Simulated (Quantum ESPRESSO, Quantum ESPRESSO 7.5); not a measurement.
# 1T-HfS2, 1 layer against a metal electrode, stepped through the charge of the slab

What law, if any, do the results for 1T-HfS2, 1 layer against a metal electrode follow against the charge of the slab?

Main program and level: Quantum ESPRESSO 7.5; plane-wave DFT, PBE, GBRV ultrasoft pseudopotentials (geometry by pw.x at PBE-D3(BJ), GBRV ultrasoft).

### 1. Starting point

The cell holds 3 atoms: 2 S and 1 Hf. Its edges and angles: a = 3.640 Å, b = 3.640 Å, c = 19.212 Å, α = 90.0°, β = 90.0°, γ = 120.0°. It derives from HfS2. Vacuum lies along c.

Set-up: The slab is relaxed neutral under PBE-D3(BJ), then held. ESM with bc3: vacuum below and a metal electrode about 6 Å above the top atoms. Fermi-Dirac smearing of 0.004 Ry and a dense mesh. Charges are set per cell from the starting area.

Members 2, 3, 4.5, 6, 7 and 8 took the same steps and show in the table alone.

### 2. Variable-cell relaxation of the reference

What the set-up leaves free in this member is relaxed.

The input, ref.relax.in:

```
&control
  prefix = 'ref.relax'
  outdir = './out'
  pseudo_dir = './pseudo'
  nstep = 80
  forc_conv_thr = 0.0004
  calculation = 'vc-relax'
  etot_conv_thr = 1e-06
/
&system
  ibrav = 0
  nat = 3
  ntyp = 2
  ecutwfc = 50
  ecutrho = 250
  vdw_corr = 'grimme-d3'
  dftd3_version = 4
  occupations = 'smearing'
  smearing = 'fd'
  degauss = 0.004
/
&electrons
  conv_thr = 1e-09
  mixing_beta = 0.4
  electron_maxstep = 120
  mixing_mode = 'plain'
/
&ions
/
&cell
  cell_dofree = '2Dxy'
  press_conv_thr = 0.3
/
ATOMIC_SPECIES
  S   32.0600  s_pbe_v1.4.uspp.F.UPF
  Hf  178.4900  hf_pbe_v1.uspp.F.UPF
CELL_PARAMETERS angstrom
  3.64000000000000 0.00000000000000 0.00000000000000
  -1.82000000000000 3.15233246977536 0.00000000000000
  0.00000000000000 0.00000000000000 19.21215919074174
ATOMIC_POSITIONS crystal
  S   0.666666666700 0.333333333300 0.416402962341
  Hf  0.000000000000 0.000000000000 0.500000000000
  S   0.333333333300 0.666666666700 0.583597037659
K_POINTS automatic
  12 12 1 0 0 0
```

On the command line:

```bash
$ OMP_NUM_THREADS=1 mpirun -n 4 pw.x -nk 4 -in ref.relax.in > ref.relax.out
```

What it wrote:

```text
Program PWSCF v.7.5 starts
[citation notice left out]

     Parallel version (MPI & OpenMP), running on       4 processor cores
     Number of MPI processes:                 4
     Threads/MPI process:                     1

     MPI processes distributed on     1 nodes
[...]
Current dimensions of program PWSCF are:
     Max number of different atomic species (ntypx) = 10
     Max number of k-points (npk) =  40000
     Max angular momentum in pseudopotentials (lmaxx) =  4
     Message from routine setup:
     using ibrav=0 with symmetry is DISCOURAGED, use correct ibrav instead

     K-points division:     npool     =       4
     Subspace diagonalization in iterative solution of the eigenvalue problem:
     a serial algorithm will be used

     G-vector sticks info
     --------------------
     sticks:   dense  smooth     PW     G-vecs:    dense   smooth      PW
     Sum         817     649    199                99255    71095   11507

     Using Slab Decomposition

     bravais-lattice index     =            0
     lattice parameter (alat)  =       6.8786  a.u.
     unit-cell volume          =    1487.6685 (a.u.)^3
     number of atoms/cell      =            3
     number of atomic types    =            2
     number of electrons       =        24.00
     number of Kohn-Sham states=           16
     kinetic-energy cutoff     =      50.0000  Ry
     charge density cutoff     =     250.0000  Ry
     scf convergence threshold =      1.0E-09
     mixing beta               =       0.4000
     number of iterations used =            8  plain     mixing
     energy convergence thresh.=      1.0E-06
     force convergence thresh. =      4.0E-04
     press convergence thresh. =      3.0E-01
     Exchange-correlation= SLA  PW   PBE  PBE
                           (   1   4   3   4   0   0   0)
     nstep                     =           80

     celldm(1)=   6.878603  celldm(2)=   0.000000  celldm(3)=   0.000000
     celldm(4)=   0.000000  celldm(5)=   0.000000  celldm(6)=   0.000000

     crystal axes: (cart. coord. in units of alat)
               a(1) = (   1.000000   0.000000   0.000000 )
               a(2) = (  -0.500000   0.866025   0.000000 )
               a(3) = (   0.000000   0.000000   5.278066 )

     reciprocal axes: (cart. coord. in units 2 pi/alat)
               b(1) = (  1.000000  0.577350 -0.000000 )
               b(2) = (  0.000000  1.154701  0.000000 )
               b(3) = (  0.000000 -0.000000  0.189463 )

     PseudoPot. # 1 for S  read from file:
     ./pseudo/s_pbe_v1.4.uspp.F.UPF
     Pseudo is Ultrasoft + core correction, Zval =  6.0
     Generated by new atomic code, or converted to UPF format
     Using radial grid of  907 points,  6 beta functions with:
                l(1) =   0
                l(2) =   0
                l(3) =   1
                l(4) =   1
                l(5) =   2
                l(6) =   2
     Q(r) pseudized with  8 coefficients,  rinner =    1.300   1.300   1.300
                                                       1.300   1.300

     PseudoPot. # 2 for Hf read from file:
     ./pseudo/hf_pbe_v1.uspp.F.UPF
     Pseudo is Ultrasoft + core correction, Zval = 12.0
     Generated by new atomic code, or converted to UPF format
     Using radial grid of  921 points,  8 beta functions with:
                l(1) =   0
                l(2) =   0
                l(3) =   0
                l(4) =   1
                l(5) =   1
                l(6) =   2
                l(7) =   2
                l(8) =   3
     Q(r) pseudized with  6 coefficients,  rinner =    1.200   1.200   1.200
                                                       1.200   1.200   1.200
                                                       1.200

     atomic species   valence    mass     pseudopotential
     S                 6.00    32.06000     S ( 1.00)
     Hf               12.00   178.49000     Hf( 1.00)

     12 Sym. Ops., with inversion, found

   Cartesian axes

     site n.     atom                  positions (alat units)
         1        S      tau(   1) = (   0.5000000   0.2886751   2.1978022  )
         2        Hf     tau(   2) = (   0.0000000   0.0000000   2.6390329  )
         3        S      tau(   3) = (  -0.0000000   0.5773503   3.0802635  )

     --------------------------------------------
     DFT-D3 Dispersion Correction (3-body terms):
     --------------------------------------------
       Reference C6 values for interpolation:

         atom   Coordination number   C6
         S          0.000           268.01
         S          0.995           261.99
         S          1.990           251.62
         Hf         0.000          2882.48
         Hf         1.925          1560.77
         Hf         3.884           841.95

       Values used:

         atom   Coordination number  R0_AB[au]  C6      C8
         S          3.060            3.128    251.62  12327.26
         Hf         8.947            4.011    841.95 170130.07
         S          3.060            3.128    251.62  12327.26

         Molecular C6 ( Ry / a.u.^6 ) =      3680.30

     number of k points=    19  Fermi-Dirac smearing, width (Ry)=  0.0040
                       cart. coord. in units 2pi/alat
        k(    1) = (   0.0000000   0.0000000   0.0000000), wk =   0.0138889
        k(    2) = (   0.0000000   0.0962250   0.0000000), wk =   0.0833333
        k(    3) = (   0.0000000   0.1924501   0.0000000), wk =   0.0833333
        k(    4) = (   0.0000000   0.2886751   0.0000000), wk =   0.0833333
        k(    5) = (   0.0000000   0.3849002   0.0000000), wk =   0.0833333
        k(    6) = (   0.0000000   0.4811252   0.0000000), wk =   0.0833333
        k(    7) = (   0.0000000  -0.5773503   0.0000000), wk =   0.0416667
        k(    8) = (   0.0833333   0.1443376   0.0000000), wk =   0.0833333
        k(    9) = (   0.0833333   0.2405626   0.0000000), wk =   0.1666667
        k(   10) = (   0.0833333   0.3367877   0.0000000), wk =   0.1666667
[...]
k(   19) = (   0.3333333   0.5773503   0.0000000), wk =   0.0277778

     Dense  grid:    99255 G-vectors     FFT dimensions: (  36,  36, 192)

     Smooth grid:    71095 G-vectors     FFT dimensions: (  32,  32, 180)

     Estimated max dynamical RAM per process >     248.68 MB

     Estimated total dynamical RAM >     922.03 MB

     Check: negative core charge=   -0.000005

     Initial potential from superposition of free atoms

     starting charge      21.9999, renormalised to      24.0000

     negative rho (up, down):  1.189E-01 0.000E+00
     Starting wfcs are   21 randomized atomic wfcs

[...]
total   stress  (Ry/bohr**3)                   (kbar)     P=      -20.57
  -0.00010455  -0.00000000  -0.00000000          -15.38       -0.00       -0.00
  -0.00000000  -0.00010455  -0.00000000           -0.00      -15.38       -0.00
   0.00000000   0.00000000  -0.00021049            0.00        0.00      -30.96

     Energy error            =      9.8E-03 Ry
     Gradient error          =      5.3E-02 Ry/Bohr
     Cell gradient error     =      1.5E+01 kbar

     number of scf cycles    =   2
     number of bfgs steps    =   1

     enthalpy           old  =    -207.5389939805 Ry
     enthalpy           new  =    -207.5487584543 Ry

     CASE: enthalpy          _new < enthalpy          _old

     new trust radius        =       0.0761408707 bohr
     new conv_thr            =       0.0000000010 Ry

     new unit-cell volume =   1466.15543 a.u.^3 (   217.26182 Ang^3 )
     density =      1.85428 g/cm^3

CELL_PARAMETERS (angstrom)
   3.613585228   0.000000000   0.000000000
  -1.806792614   3.129456606   0.000000000
   0.000000000   0.000000000  19.212159191

ATOMIC_POSITIONS (crystal)
S                0.6666666667        0.3333333333        0.4204067350
Hf               0.0000000000       -0.0000000000        0.5000000000
S                0.3333333333        0.6666666667        0.5795932650

[...]
NEW-OLD atomic charge density approx. for the potential
     New effective cutoffs (rho, wfc):  253.19   50.72

     Check: negative core charge=   -0.000005

     negative rho (up, down):  1.175E-01 0.000E+00

     total cpu time spent up to now is       53.8 secs

     per-process dynamical memory:   100.9 Mb

     Self-consistent Calculation

     iteration #  1     ecut=    50.00 Ry     beta= 0.40
     Davidson diagonalization with overlap
     ethr =  1.00E-06,  avg # of iterations =  8.9

     negative rho (up, down):  1.175E-01 0.000E+00

     total cpu time spent up to now is       57.2 secs

     total energy              =    -207.55568075 Ry
     estimated scf accuracy    <       0.00172696 Ry

[...]
iteration # 10     ecut=    50.00 Ry     beta= 0.40
[...]
negative rho (up, down):  1.174E-01 0.000E+00

[...]
End of self-consistent calculation

[...]
the Fermi energy is    -1.6175 ev

!    total energy              =    -207.55630467 Ry
     estimated scf accuracy    <          2.3E-10 Ry
     smearing contrib. (-TS)   =      -0.00000036 Ry
     internal energy E=F+TS    =    -207.55630431 Ry

     The total energy is F=E-TS. E is the sum of the following terms:
     one-electron contribution =    -689.01270449 Ry
     hartree contribution      =     344.06406711 Ry
     xc contribution           =     -92.56545628 Ry
     ewald contribution        =     230.00716800 Ry
     DFT-D3 Dispersion         =      -0.04937864 Ry

     convergence has been achieved in  10 iterations

     negative rho (up, down):  1.174E-01 0.000E+00

     Forces acting on atoms (cartesian axes, Ry/au):

     atom    1 type  1   force =     0.00000000    0.00000000    0.03383824
     atom    2 type  2   force =     0.00000000    0.00000000    0.00000000
     atom    3 type  1   force =     0.00000000    0.00000000   -0.03383824

     Total force =     0.047854     Total SCF correction =     0.000041

     Computing stress (Cartesian axis) and pressure

     negative rho (up, down):  1.174E-01 0.000E+00
          total   stress  (Ry/bohr**3)                   (kbar)     P=      -12.22
  -0.00005914  -0.00000000   0.00000000           -8.70       -0.00        0.00
   0.00000000  -0.00005914   0.00000000            0.00       -8.70        0.00
   0.00000000   0.00000000  -0.00013096            0.00        0.00      -19.26

     Energy error            =      7.5E-03 Ry
     Gradient error          =      3.4E-02 Ry/Bohr
     Cell gradient error     =      8.7E+00 kbar

     number of scf cycles    =   3
     number of bfgs steps    =   2

     enthalpy           old  =    -207.5487584543 Ry
     enthalpy           new  =    -207.5563046667 Ry

     CASE: enthalpy          _new < enthalpy          _old

     new trust radius        =       0.1142113061 bohr
     new conv_thr            =       0.0000000008 Ry

     new unit-cell volume =   1450.97945 a.u.^3 (   215.01297 Ang^3 )
     density =      1.87367 g/cm^3

CELL_PARAMETERS (angstrom)
   3.594834709   0.000000000   0.000000000
  -1.797417354   3.113218180   0.000000000
   0.000000000   0.000000000  19.212159191

ATOMIC_POSITIONS (crystal)
S                0.6666666667        0.3333333333        0.4235525563
Hf               0.0000000000       -0.0000000000        0.5000000000
S                0.3333333333        0.6666666667        0.5764474437

[...]
NEW-OLD atomic charge density approx. for the potential
     New effective cutoffs (rho, wfc):  255.83   51.25

     Check: negative core charge=   -0.000004

     negative rho (up, down):  1.175E-01 0.000E+00

     total cpu time spent up to now is       77.0 secs

     per-process dynamical memory:   100.9 Mb

[...]
!    total energy              =    -207.56083846 Ry
[...]
Total force =     0.003534     Total SCF correction =     0.000045
[...]
number of bfgs steps    =   3
[...]
new trust radius        =       0.0056423529 bohr
[...]
!    total energy              =    -207.56088249 Ry
[...]
Total force =     0.001904     Total SCF correction =     0.000007
[...]
number of bfgs steps    =   4
[...]
new trust radius        =       0.0062065882 bohr
[...]
!    total energy              =    -207.56094146 Ry
[...]
Total force =     0.000810     Total SCF correction =     0.000001
[...]
number of bfgs steps    =   5
[...]
new trust radius        =       0.0093098824 bohr
[...]
!    total energy              =    -207.56100966 Ry
[...]
Total force =     0.000073     Total SCF correction =     0.000007
[...]
number of bfgs steps    =   6
[...]
new trust radius        =       0.0139648235 bohr
[...]
!    total energy              =    -207.56107994 Ry
[...]
Total force =     0.000391     Total SCF correction =     0.000002
[...]
number of bfgs steps    =   7
[...]
new trust radius        =       0.0209472353 bohr
[...]
!    total energy              =    -207.56112373 Ry
[...]
Total force =     0.000461     Total SCF correction =     0.000003
[...]
number of bfgs steps    =   8
[...]
new trust radius        =       0.0016855237 bohr
[...]
!    total energy              =    -207.56112432 Ry
[...]
Total force =     0.000199     Total SCF correction =     0.000000
[...]
Self-consistent Calculation

     iteration #  1     ecut=    50.00 Ry     beta= 0.40
     Davidson diagonalization with overlap
     c_bands:  1 eigenvalues not converged
     c_bands:  1 eigenvalues not converged
     c_bands:  1 eigenvalues not converged
     c_bands:  1 eigenvalues not converged
     c_bands:  1 eigenvalues not converged
     ethr =  1.00E-06,  avg # of iterations = 19.8

     negative rho (up, down):  1.150E-01 0.000E+00

     total cpu time spent up to now is      218.1 secs

     total energy              =    -207.47196755 Ry
     estimated scf accuracy    <       1.10978200 Ry

[...]
iteration # 10     ecut=    50.00 Ry     beta= 0.40
[...]
[key lines of the parts left out:]
total energy              =    -207.56116417 Ry
the Fermi energy is    -1.6022 ev
convergence has been achieved in   7 iterations
```

Run time: 4.2 min. Hardware: 4 MPI ranks of Arm Neoverse V1, shared host; peak memory 1.1 GiB; 17 min of CPU time.

Step by step:

```tsv
step	energy less that of the first step (eV)	largest force (eV/Å)	volume (Å³)
1	0.0000	1.7797	220.45
2	-0.1329	1.3639	218.90
3	-0.2355	0.8700	217.26
4	-0.2972	0.0642	215.01
5	-0.2978	0.0346	215.17
6	-0.2986	0.0147	215.52
7	-0.2995	0.0013	216.05
8	-0.3005	0.0071	216.84
9	-0.3011	0.0084	218.03
10	-0.3011	0.0036	218.13
11	-0.3016	0.0035	218.13
```

```tsv
cell as run	before	after	change
a (Å)	3.640	3.621	-0.5 %
b (Å)	3.640	3.621	-0.5 %
```

The atoms that moved most (Å, along periodic axes as changes of fractional coordinates times the final cell, across vacuum about the mean position):

```tsv
atom	dx	dy	dz	length
S3	0.000	0.000	-0.155	0.155
S1	0.000	0.000	0.155	0.155
```

The relaxed structure:

```
CELL_PARAMETERS angstrom
3.62077 0.00000 0.00000
-1.81039 3.13568 0.00000
0.00000 0.00000 19.21216
ATOMIC_POSITIONS crystal
S 0.66667 0.33333 0.42445
Hf 0.00000 0.00000 0.50000
S 0.33333 0.66667 0.57555
```

 The last row is no step: it is a fresh SCF in the final cell with a new plane-wave basis, -1 meV from the row before.

This step gave:

```
free energy  : -2824.0135 eV
Fermi energy : -1.603 eV
```

(Continued in part 2 of 3.)

[Logs are printed without paths, hosts, clocks, repeated set-up lines and the standing remarks that a program may print on its own settings, such as how far it seeks lower states.]

[Hosts, paths, dates, database ids (printed as entryN), source tags and the programs' standing remarks are cut or masked in the printed files.]

[Maps of the electrostatic potential energy from the unnamed code leave out the sawtooth potential of an applied field or a dipole correction, so their vacuum need not be flat; planar profiles and work functions include it.]
